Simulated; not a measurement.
# K on Au(111): change of the work function, part 3 of 5

How does K on the fcc site change the work function of Au(111) as the layer fills?

Plane-wave DFT, PBE, built-in PAW.

So far, work function, upper face (eV): step 2 (the clean slab) 5.16; step 3 (37 atoms, coverage 0.111 ML, cell 3x3) 2.19.

### Step 4. The covered slab, k-mesh 6×6×1, coverage 0.25 ML

System of this step: KAu16 (K/Au(111)). The cell holds 17 atoms: 16 Au and 1 K. Its edges and angles: a = 5.770 Å, b = 5.770 Å, c = 28.438 Å, α = 90.0°, β = 90.0°, γ = 60.0°. Vacuum lies along c.

Another coverage, to see how the dipoles act on each other as their distance changes.

input.yaml

```yaml
crystal:
  lattice:
    - [5.7699913344, 0.0, 0.0]
    - [2.8849956672, 4.9969590752, 0.0]
    - [0.0, 0.0, 28.4378230675]
  atoms:
    - { symbol: Au, position: [0.0, 0.0, 0.3164799211] }
    - { symbol: Au, position: [0.1666666667, 0.1666666667, 0.3993128824] }
    - { symbol: Au, position: [0.3333333333, 0.3333333333, 0.4850088081] }
    - { symbol: Au, position: [0.0, 0.0, 0.57290213] }
    - { symbol: Au, position: [0.0, 0.5, 0.3164799211] }
    - { symbol: Au, position: [0.1666666667, 0.6666666667, 0.3993128824] }
    - { symbol: Au, position: [0.3333333333, 0.8333333333, 0.4850088081] }
    - { symbol: Au, position: [0.0, 0.5, 0.57290213] }
    - { symbol: Au, position: [0.5, 0.0, 0.3164799211] }
    - { symbol: Au, position: [0.6666666667, 0.1666666667, 0.3993128824] }
    - { symbol: Au, position: [0.8333333333, 0.3333333333, 0.4850088081] }
    - { symbol: Au, position: [0.5, 0.0, 0.57290213] }
    - { symbol: Au, position: [0.5, 0.5, 0.3164799211] }
    - { symbol: Au, position: [0.6666666667, 0.6666666667, 0.3993128824] }
    - { symbol: Au, position: [0.8333333333, 0.8333333333, 0.4850088081] }
    - { symbol: Au, position: [0.5, 0.5, 0.57290213] }
    - { symbol: K, position: [0.1666666667, 0.1666666667, 0.6835200789] }
kpoints:
  mp_grid: { grid: [6, 6, 1] }
hamiltonian:
  xc: pbe
scf:
  occupations: { method: fermi_dirac, width: 0.1 }
  convergence: { dr2_threshold: 1.0e-08 }
efield:
  axis: 3
  dipole_correction: true
  ramp_position: 0.97
  ramp_width: 0.06
relax:
  f_tol: 0.02
  max_steps: 60
  constraints: [{ sites: [0, 1, 4, 5, 8, 9, 12, 13] }]
output:
  bader: true
  dos: { projected: true, e_range: [-8, 4] }
  write_potential: true
  write_density: true
  volumetric_format: npy
  elf: true
```

The run is started by

```
$ dft run input.yaml --threads 4 --pin off --max-ram 12288MiB --backend cpu --events-out ev --progress --plain --runs-dir out
```

Numbers of over 12 decimals in the logs are rounded to 6 here.

Log:

```text
[...]
Crystal: 17 atoms, lattice volume = 819.931 Å³
Basis set: ecut = 420 eV, 16079 PW (Γ), exchange–correlation on 80×80×384 points (8 copies of the dense FFT grid, shifted against one another)
Bands: 188, of which v1, the nominal top of the filled ones, is band 157 counted from 1 (156 counted from 0)
Symmetry: 6 space group operations
[...]
k-points: 7 of 36 (time reversal used)
[...]
SCF iter   1: F=—  HF=-211925.450994 eV  |F-HF|=—  |Δ(HF+E_count)|=         —  Δρ=2.43e-3  dr2=8.85e-1  ethr=1.77e-3  p=0.400 e·Å  D=8.84e-2 V/Å  ΔV_dip=-2.51 eV  dr2_dipole=1.78e-1  V_vac-E_F(+/−)=2.11/4.62 eV  ⟨swp⟩=6.7  Hψ=5288  notcnv=0  defer=73
[...]
SCF iter  10: F=-211925.431014 eV  HF=-211925.431014 eV  |F-HF|=2.82e-9  |Δ(HF+E_count)|=   2.15e-8  Δρ=3.73e-7  dr2=2.51e-9  ethr=3.19e-12  p=0.490 e·Å  D=1.08e-1 V/Å  ΔV_dip=-3.07 eV  dr2_dipole=9.65e-14  V_vac-E_F(+/−)=2.06/5.14 eV  ⟨swp⟩=15.9  Hψ=9869  notcnv=0
SCF 1 converged in 10 iterations: F = -211925.431014 eV  dr2 = 2.51e-9
[...]
relax step   1: F+E_penalty+E_count = -211925.43101351 eV  Δ(F+E_penalty+E_count) = +0.000e0 eV  max|allowed force component| = 5.443e-1 eV/Å  Δτ_max = 0.0000 Å  (10 SCF iters, accepted)
[...]
SCF iter  11: F=-211925.495346 eV  HF=-211925.495346 eV  |F-HF|=5.24e-10  |Δ(HF+E_count)|=   1.35e-8  Δρ=3.28e-7  dr2=2.85e-9  ethr=3.19e-12  p=0.505 e·Å  D=1.11e-1 V/Å  ΔV_dip=-3.17 eV  dr2_dipole=5.12e-11  V_vac-E_F(+/−)=1.98/5.15 eV  ⟨swp⟩=14.1  Hψ=8946  notcnv=0
SCF 2 converged in 11 iterations: F = -211925.495346 eV  dr2 = 2.85e-9
relax step   2: F+E_penalty+E_count = -211925.49534568 eV  Δ(F+E_penalty+E_count) = -6.433e-2 eV  max|allowed force component| = 4.916e-1 eV/Å  Δτ_max = 0.1408 Å  (11 SCF iters, accepted)
SCF iter   1: F=—  HF=-211925.575856 eV  |F-HF|=—  |Δ(HF+E_count)|=         —  Δρ=1.23e-3  dr2=2.97e-2  ethr=1.91e-4  p=0.505 e·Å  D=1.11e-1 V/Å  ΔV_dip=-3.17 eV  dr2_dipole=1.12e-2  V_vac-E_F(+/−)=1.99/5.16 eV  ⟨swp⟩=5.3  Hψ=3181  notcnv=0  defer=99
[...]
SCF iter  11: F=-211925.571983 eV  HF=-211925.571983 eV  |F-HF|=3.41e-9  |Δ(HF+E_count)|=   7.71e-9  Δρ=3.55e-7  dr2=5.95e-9  ethr=3.19e-12  p=0.536 e·Å  D=1.18e-1 V/Å  ΔV_dip=-3.36 eV  dr2_dipole=4.45e-10  V_vac-E_F(+/−)=1.80/5.16 eV  ⟨swp⟩=14.7  Hψ=9042  notcnv=0
SCF 3 converged in 11 iterations: F = -211925.571983 eV  dr2 = 5.95e-9
[...]
relax step   3: F+E_penalty+E_count = -211925.57198298 eV  Δ(F+E_penalty+E_count) = -7.664e-2 eV  max|allowed force component| = 1.515e-1 eV/Å  Δτ_max = 0.1998 Å  (11 SCF iters, accepted)
[...]
relax step   4: F+E_penalty+E_count = -211925.58081911 eV  Δ(F+E_penalty+E_count) = -8.836e-3 eV  max|allowed force component| = 1.141e-1 eV/Å  Δτ_max = 0.1607 Å  (10 SCF iters, accepted)
SCF iter   1: F=—  HF=-211925.583098 eV  |F-HF|=—  |Δ(HF+E_count)|=         —  Δρ=3.61e-4  dr2=2.78e-3  ethr=8.59e-6  p=0.556 e·Å  D=1.23e-1 V/Å  ΔV_dip=-3.49 eV  dr2_dipole=2.34e-4  V_vac-E_F(+/−)=1.67/5.16 eV  ⟨swp⟩=3.6  Hψ=2725  notcnv=0  defer=104
[...]
SCF iter   9: F=-211925.583637 eV  HF=-211925.583637 eV  |F-HF|=2.33e-9  |Δ(HF+E_count)|=   5.53e-9  Δρ=3.48e-7  dr2=4.33e-9  ethr=3.19e-12  p=0.548 e·Å  D=1.21e-1 V/Å  ΔV_dip=-3.44 eV  dr2_dipole=4.17e-10  V_vac-E_F(+/−)=1.72/5.16 eV  ⟨swp⟩=14.3  Hψ=9312  notcnv=0
SCF 5 converged in 9 iterations: F = -211925.583637 eV  dr2 = 4.33e-9
relax step   5: F+E_penalty+E_count = -211925.58363700 eV  Δ(F+E_penalty+E_count) = -2.818e-3 eV  max|allowed force component| = 1.225e-2 eV/Å  Δτ_max = 0.0505 Å  (9 SCF iters, accepted)
[...]
SCF converged after 9 iterations
Free energy (F): -211925.583637 eV
[...]
Internal energy: -211925.270735 eV  (E = F + TS)
E sigma→0 (E₀):  -211925.427186 eV
Entropy (-TS):   -0.312902 eV (-18.406 meV/atom)
Fermi energy:    4.974512 eV
Dipole field:    D = 0.121020 V/Å  (p = 0.548371 e·Å, saw-weighted, corrected)
Work function:   Φ+ = 1.7165 eV   Φ− = 5.1582 eV
[...]
--- Forces (eV/Å), atoms counted from 1 ---
  atom   1  Au     0.00363650     0.00209953    -0.50105731
  atom   2  Au     0.00000000     0.00000000     0.51492396
  atom   3  Au     0.00454605     0.00262466    -0.00070398
  atom   4  Au    -0.00500156    -0.00288765     0.00175602
  atom   5  Au    -0.00000000    -0.00419907    -0.50105731
  atom   6  Au     0.02989166    -0.01725796     0.50003771
  atom   7  Au    -0.00000000    -0.00524932    -0.00070398
  atom   8  Au     0.00000000     0.00577530     0.00175602
  atom   9  Au    -0.00363650     0.00209953    -0.50105731
  atom  10  Au     0.00000000     0.03451592     0.50003771
  atom  11  Au    -0.00454605     0.00262466    -0.00070398
  atom  12  Au     0.00500156    -0.00288765     0.00175602
  atom  13  Au    -0.00000000     0.00000000    -0.50554583
  atom  14  Au    -0.02989166    -0.01725796     0.50003771
  atom  15  Au     0.00000000    -0.00000000     0.00648809
  atom  16  Au    -0.00000000    -0.00000000    -0.00378715
  atom  17  K     -0.00000000    -0.00000000    -0.01225037
  max |Σ_I F_I| component: 7.40e-5 eV/Å
--- Band table (eV; the first three rows and the last of 7) ---
  k-point 0: bands = [... 153 lower, 4.9473, 4.9524, 4.9524, 5.2378, 5.8790, 5.9002, 5.9002, 6.2276, ... 27 higher]
  k-point 1: bands = [... 153 lower, 4.0691, 4.9651, 4.9752, 4.9778, 5.2559, 5.4811, 5.5138, 5.5879, ... 27 higher]
  k-point 2: bands = [... 153 lower, 4.0071, 4.4345, 4.9787, 4.9814, 5.4729, 5.4818, 5.5761, 6.0916, ... 27 higher]
  k-point 6: bands = [... 153 lower, 2.8580, 3.7881, 3.7948, 3.8470, 5.6434, 5.6839, 5.6842, 6.7830, ... 27 higher]
--- Relaxed structure (5 steps of the walk, 5 accepted, 0 SCFs on fresh bases) ---
  F+E_penalty+E_count = -211925.58363700 eV   max|allowed force component| = 1.225e-2 eV/Å
  atoms:
[...]
- { symbol: Au, position: [0.166667, 0.166667, 0.3993128824] }
    - { symbol: Au, position: [0.333849, 0.333849, 0.485833] }
    - { symbol: Au, position: [-0.00126096, -0.00126096, 0.574046] }
    - { symbol: Au, position: [2.7755575615628914e-17, 0.500000, 0.3164799211] }
    - { symbol: Au, position: [0.166667, 0.666667, 0.3993128824] }
    - { symbol: Au, position: [0.333849, 0.832303, 0.485833] }
    - { symbol: Au, position: [-0.00126096, 0.502522, 0.574046] }
    - { symbol: Au, position: [0.500000, -1.7959490104491818e-17, 0.3164799211] }
    - { symbol: Au, position: [0.666667, 0.166667, 0.3993128824] }
    - { symbol: Au, position: [0.832303, 0.333849, 0.485833] }
    - { symbol: Au, position: [0.502522, -0.00126096, 0.574046] }
    - { symbol: Au, position: [0.500000, 0.500000, 0.3164799211] }
    - { symbol: Au, position: [0.666667, 0.666667, 0.3993128824] }
    - { symbol: Au, position: [0.833333, 0.833333, 0.484595] }
    - { symbol: Au, position: [0.500000, 0.500000, 0.580336] }
    - { symbol: K, position: [0.166667, 0.166667, 0.670894] }
--- Bader charges: 17 sites ---
  site symbol  charge [e]  shift [e]
     0     Au     -0.0247     0.0000
     1     Au      0.0326     0.0000
     2     Au      0.0018     0.0000
     3     Au     -0.1709     0.0000
     4     Au     -0.0247     0.0000
     5     Au      0.0316     0.0000
     6     Au      0.0018     0.0000
     7     Au     -0.1709     0.0000
     8     Au     -0.0247     0.0000
     9     Au      0.0316     0.0000
    10     Au      0.0018     0.0000
    11     Au     -0.1709     0.0000
    12     Au     -0.0248     0.0000
    13     Au      0.0316     0.0000
    14     Au     -0.0042     0.0000
    15     Au     -0.1977     0.0000
    16      K      0.6805     0.0000
  estimated error of the sums over rays = 2.1e-4 e
```

Elapsed: 3.2 min, on 4 threads of Arm Neoverse V2, shared host; peak memory 3.5 GiB.

Relaxation path:

| step | energy less that of the first step (eV) | largest force component (eV/Å) |
| --- | --- | --- |
| 1 | 0.0000 | 0.5443 |
| 2 | -0.0643 | 0.4916 |
| 3 | -0.1410 | 0.1515 |
| 4 | -0.1498 | 0.1141 |
| 5 | -0.1526 | 0.0123 |

Forces are held to the 6 operations that the run works with; a distortion that breaks them can't arise in this run.

The atoms that moved most (Å):

```csv
atom,dx,dy,dz,length
K17,0.000,0.000,-0.359,0.359
Au16,0.000,0.000,0.211,0.211
Au4,-0.011,-0.006,0.033,0.035
Au8,0.000,0.013,0.033,0.035
Au12,0.011,-0.006,0.033,0.035
Au11,-0.004,0.003,0.023,0.024
Au3,0.004,0.003,0.023,0.024
Au7,0.000,-0.005,0.023,0.024
```

This step gave:

| Property | Result |
| --- | --- |
| energy at zero smearing | -211925.4272 eV |
| work function, upper face | 1.717 eV |
| work function, lower face | 5.158 eV |
| dipole along the normal | 0.5484 e·Å |
| step between the vacuum levels | -3.442 eV |

Running mean over 2.356 Å of the planar mean; the ramp of the sawtooth is left out. Electron's electrostatic potential energy less the Fermi level against z:

z (Å), electron's electrostatic potential energy less the Fermi level (eV) and a bar from the least value:
```
        4       5.16 ##############################
        5       5.15 ##############################
        6       5.09 ##############################
        7       4.08 ############################
        8      -3.41 ###########
        9      -8.24 #
       10      -8.61 
       11      -8.69 
       12      -8.16 #
       13      -7.96 ##
       14      -8.37 #
       15      -6.77 ####
       16      -7.99 ##
       17      -6.70 ####
       18      -0.64 #################
       19      -0.14 ###################
       20      -0.19 ##################
       21       1.13 #####################
       22       1.52 ######################
       23       1.65 ######################
       24       1.70 #######################
       25       1.71 #######################
```

The density of states has structure finer than the step of the table below, so its rows give means over 0.5 eV, whole bins alone (the curve runs from -8 to 1.98 eV). Peaks (eV: height): -4.69: 56.5, -4.54: 60.4, -4.15: 69.2, -4.03: 65.2, -3.55: 53.9, -2.95: 68.2, -2.26: 64.2.

The density of states by energy, zero at the Fermi level; means over each step:

```csv
energy (eV),density of states (states/eV a cell)
-7.5,2.67
-7.0,5.27
-6.5,14.1
-6.0,29.2
-5.5,23.7
-5.0,28.7
-4.5,36.9
-4.0,43.9
-3.5,35.5
-3.0,40.0
-2.5,37.1
-2.0,35.2
-1.5,8.10
-1.0,6.27
-0.5,3.26
0.0,8.49
0.5,6.10
1.0,4.39
1.5,8.12
```

Projected DOS per atom over height of the atomic layer and energy from the Fermi level. Layers: Au4 Au4 Au4 Au4 K from below.

Ten even steps from '_' (0.01 states/eV) to '@' (3.29 states/eV), each cell a mean:
```
________..
________..
________::
________..
..........
__________
..____..__
......____
++**++--__
####**##__
%%++**@@__
**==**%%__
##====##__
@@%%##@@__
++####**__
====**++__
--======__
++##++==__
::==--..__
..::..____
__________
__________
```
Columns: height of the atomic layer (Å) from 9 to 19.1 (not evenly spaced); rows upwards: energy from the Fermi level (eV) from -7.96 to 1.95.

ELF in the ca plane at fractional y = 0.167, with atoms of Au and K within 0.2 Å of it. It is the smooth field of the valence electrons, not physical close to the nuclei.

Ten even steps from '0' (0.00) to '9' (0.86), each cell a mean:
```
22222221234443223444331013431000012221100000
22222221234443223444332100000000122211000000
22244432223332112333222100000001122111000000
22466653222222112222221110000011122111000000
22568753222221111222221100000011221110000000
22467753222221111222221110000011222110000000
22355542222322112232222100000001122111000000
22233322223432223343332100000000122211000000
22122221234443223444332001110000012211000000
22233322223432222343331036763000012221100000
22355542222322112222220389997300012221100000
22467753222221111222210699899510002221100000
22568763222221111222210798799510002221100000
22466653222222112222210599998400012221100000
22244432223332112333320169985100012221100000
```
Columns run along c (16.0 Å, from fractional 0.34 to 0.91 of the cell), rows up along a (5.8 Å). Atoms in or near the plane, at fractional coordinates: Au at (0.40, 0.17), Au at (0.40, 0.67), K at (0.67, 0.17).

Valence density in the ca plane at fractional y = 0.167, with atoms of Au and K within 0.2 Å of it. It is the smooth field of the valence electrons, not physical close to the nuclei.

Ten steps, logarithmic in the rise over the least value, from '0' (0 e/Å³) to '9' (13 e/Å³), each cell a mean:
```
22222221234543223454311001100000000000000000
22222221234553223454311000000000000000000000
22345532223432112343210000000000000000000000
22578863222221111222110000000000000000000000
23689974211211111121110000000000000000000000
23689974212221111222110000000000000000000000
22467753223332112333210000000000000000000000
22234322234543223454310000000000000000000000
32122221235553223555321000000000000000000000
22234322234543223444311112220000000000000000
22467753223332112232211245542000000000000000
23689974212221111222111367764100000000000000
23689974211211111121111367764100000000000000
22578863222221111222111256653100000000000000
22345532223432112343211124431000000000000000
```
Columns run along c (16.0 Å, from fractional 0.34 to 0.91 of the cell), rows up along a (5.8 Å). Atoms in or near the plane, at fractional coordinates: Au at (0.40, 0.17), Au at (0.40, 0.67), K at (0.67, 0.17).

Electrostatic potential energy in the ca plane at fractional y = 0.167, with atoms of Au and K within 0.2 Å of it. With pseudopotentials it is smooth inside the atoms' cores, unlike the true potential.

Ten even steps from '0' (-42 eV) to '9' (9 eV), each cell a mean:
```
89998899985458998546899998889999999999999999
89998899985458998546899999999999999999999999
99864579987778999778999999999999999999999999
98510037999899999999999999999999999999999999
98300016999999999999999999999999999999999999
98400017999999999999999999999999999999999999
99731258998889999888999999999999999999999999
89987789986568998656899999999999999999999999
89999999985458998545899999999999999999999999
89987789986568998767899988788999999999999999
99731258998889999888999863358899999999999999
98400017999999999999999730026899999999999999
98300016999999999999999620016899999999999999
98510037999999999999999741137899999999999999
99864579997778999778999876678999999999999999
```
Columns run along c (16.0 Å, from fractional 0.34 to 0.91 of the cell; values clipped at the 3rd and 97th percentile), rows up along a (5.8 Å). Atoms in or near the plane, at fractional coordinates: Au at (0.40, 0.17), Au at (0.40, 0.67), K at (0.67, 0.17).

The relaxation took 5 steps and lowered the energy by 0.15 eV; the largest force on the free atoms ends at 0.012 eV/Å.

By hand: a sheet of dipoles makes a step −p/(ε₀A) in the electron's potential. With e/ε₀ = 180.95 V·Å, p = 0.5484 e·Å and A = 28.83 Å², that is −180.95 × (0.5484) / 28.83 = -3.442 eV, and the two vacuum levels of the run differ by -3.442 eV.

The covered face has 1.72 eV, -3.44 eV against the clean one; the bare back face has moved by +0.07 eV, a measure of how thin the slab is.

### Step 5. Work function against coverage

This step: plane-wave DFT, PBE, built-in PAW; work function against coverage.

The runs are now put side by side.

This step gave:

```
work function of the clean face     : 5.161 eV
largest change of the work function : -3.445 eV
```

The work function of the covered face by coverage:

| coverage (adsorbates/nm²) | work function of the covered face (eV) |
| --- | --- |
| 0.00 | 5.16 |
| 1.54 | 2.19 |
| 3.47 | 1.72 |

The dipole per adsorbate comes from the change of the cell's dipole. Coverage, by row:

```csv
coverage (1/nm²),coverage (ML),work function (eV),change (eV),"dipole per adsorbate, positive end outwards (debye)",mean height of the added atoms over the highest substrate atom (Å)
1.541,0.1111,2.187,-2.974,5.137,2.682
3.468,0.25,1.716,-3.445,2.689,2.575
```

### Step 6. The slab at 0.25 ML, atoms frozen

This step: plane-wave DFT, PBE, built-in PAW.

To see where the charge goes, the covered slab, the bare substrate and the adsorbate layer are each run at the same frozen positions and on the same grid.

input.yaml

```yaml
crystal:
  lattice:
    - [5.7699913344, 0.0, 0.0]
    - [2.8849956672, 4.9969590752, 0.0]
    - [0.0, 0.0, 28.4378230675]
  atoms:
    - { symbol: Au, position: [0.0, 0.0, 0.3164799211] }
    - { symbol: Au, position: [0.1666666667, 0.1666666667, 0.3993128824] }
    - { symbol: Au, position: [0.3338485971, 0.3338485971, 0.4858332481] }
    - { symbol: Au, position: [-0.0012609605, -0.0012609605, 0.5740455158] }
    - { symbol: Au, position: [0.0, 0.5, 0.3164799211] }
    - { symbol: Au, position: [0.1666666667, 0.6666666667, 0.3993128824] }
    - { symbol: Au, position: [0.3338485971, 0.8323028058, 0.4858332481] }
    - { symbol: Au, position: [-0.0012609605, 0.502521921, 0.5740455158] }
    - { symbol: Au, position: [0.5, 0.0, 0.3164799211] }
    - { symbol: Au, position: [0.6666666667, 0.1666666667, 0.3993128824] }
    - { symbol: Au, position: [0.8323028058, 0.3338485971, 0.4858332481] }
    - { symbol: Au, position: [0.502521921, -0.0012609605, 0.5740455158] }
    - { symbol: Au, position: [0.5, 0.5, 0.3164799211] }
    - { symbol: Au, position: [0.6666666667, 0.6666666667, 0.3993128824] }
    - { symbol: Au, position: [0.8333333333, 0.8333333333, 0.484594614] }
    - { symbol: Au, position: [0.5, 0.5, 0.5803355835] }
    - { symbol: K, position: [0.1666666667, 0.1666666667, 0.670894183] }
kpoints:
  mp_grid: { grid: [6, 6, 1] }
hamiltonian:
  xc: pbe
scf:
  occupations: { method: fermi_dirac, width: 0.1 }
  convergence: { dr2_threshold: 1.0e-08 }
efield:
  axis: 3
  dipole_correction: true
  ramp_position: 0.97
  ramp_width: 0.06
output:
  write_potential: true
  write_density: true
  volumetric_format: npy
```

Log:

```text
[...]
Crystal: 17 atoms, lattice volume = 819.931 Å³
Basis set: ecut = 420 eV, 16079 PW (Γ)
Bands: 188, of which v1, the nominal top of the filled ones, is band 157 counted from 1 (156 counted from 0)
Symmetry: 6 space group operations
[...]
k-points: 7 of 36 (time reversal used)
[...]
SCF iter   1: F=—  HF=-211925.601718 eV  |F-HF|=—  |Δ(HF+E_count)|=         —  Δρ=2.40e-3  dr2=7.81e-1  ethr=1.77e-3  p=0.443 e·Å  D=9.77e-2 V/Å  ΔV_dip=-2.78 eV  dr2_dipole=1.45e-1  V_vac-E_F(+/−)=1.87/4.64 eV  ⟨swp⟩=6.6  Hψ=5217  notcnv=0  defer=75
[...]
SCF iter  11: F=-211925.583812 eV  HF=-211925.583812 eV  |F-HF|=3.75e-9  |Δ(HF+E_count)|=   3.59e-8  Δρ=4.83e-7  dr2=9.86e-9  ethr=3.19e-12  p=0.548 e·Å  D=1.21e-1 V/Å  ΔV_dip=-3.44 eV  dr2_dipole=2.47e-10  V_vac-E_F(+/−)=1.72/5.16 eV  ⟨swp⟩=12.6  Hψ=5304  notcnv=0
SCF 1 converged in 11 iterations: F = -211925.583812 eV  dr2 = 9.86e-9
[...]
SCF converged after 11 iterations
Free energy (F): -211925.583812 eV
[...]
Internal energy: -211925.270902 eV  (E = F + TS)
E sigma→0 (E₀):  -211925.427357 eV
Entropy (-TS):   -0.312910 eV (-18.406 meV/atom)
Fermi energy:    4.974248 eV
Dipole field:    D = 0.120915 V/Å  (p = 0.547892 e·Å, saw-weighted, corrected)
Work function:   Φ+ = 1.7190 eV   Φ− = 5.1577 eV
[...]
--- Band table (eV; the first three rows and the last of 7) ---
  k-point 0: bands = [... 153 lower, 4.9470, 4.9521, 4.9521, 5.2368, 5.8787, 5.9000, 5.9000, 6.2273, ... 27 higher]
  k-point 1: bands = [... 153 lower, 4.0688, 4.9649, 4.9749, 4.9776, 5.2556, 5.4807, 5.5135, 5.5867, ... 27 higher]
  k-point 2: bands = [... 153 lower, 4.0069, 4.4342, 4.9785, 4.9812, 5.4726, 5.4816, 5.5760, 6.0913, ... 27 higher]
  k-point 6: bands = [... 153 lower, 2.8577, 3.7878, 3.7945, 3.8467, 5.6431, 5.6836, 5.6839, 6.7822, ... 27 higher]
```

Wall time 45 s (4 threads); peak memory 3.3 GiB.

In the SCF lines HF is the Harris–Foulkes energy and dr2 the Hartree energy of the density residual, in eV; the loop may stop once dr2 is under the threshold and the program's other checks hold. Hψ counts applications of the Hamiltonian.

Numbers from this step:

| Item | Value |
| --- | --- |
| energy at zero smearing | -211925.4274 eV |
| work function, upper face | 1.719 eV |
| dipole along the normal | 0.5479 e·Å |
| step between the vacuum levels | -3.439 eV |

The work function of the upper face is 1.72 eV.

(Continued in part 4 of 5.)

[Logs are printed without paths, hosts, clocks, repeated set-up lines and the standing remarks that a program may print on its own settings, such as how far it seeks lower states.]

[Hosts, paths, dates, database ids (printed as entryN), source tags and the programs' standing remarks are cut or masked in the printed files.]

[Maps of the electrostatic potential energy from the program leave out the sawtooth potential of an applied field or a dipole correction, so their vacuum need not be flat; planar profiles and work functions include it.]

[The density of states shown here was stored with 400 of the rows of the run's finer table, so its peaks can read low, often by over a quarter, or be missed, and its means over a window can be off by a tenth or more.]
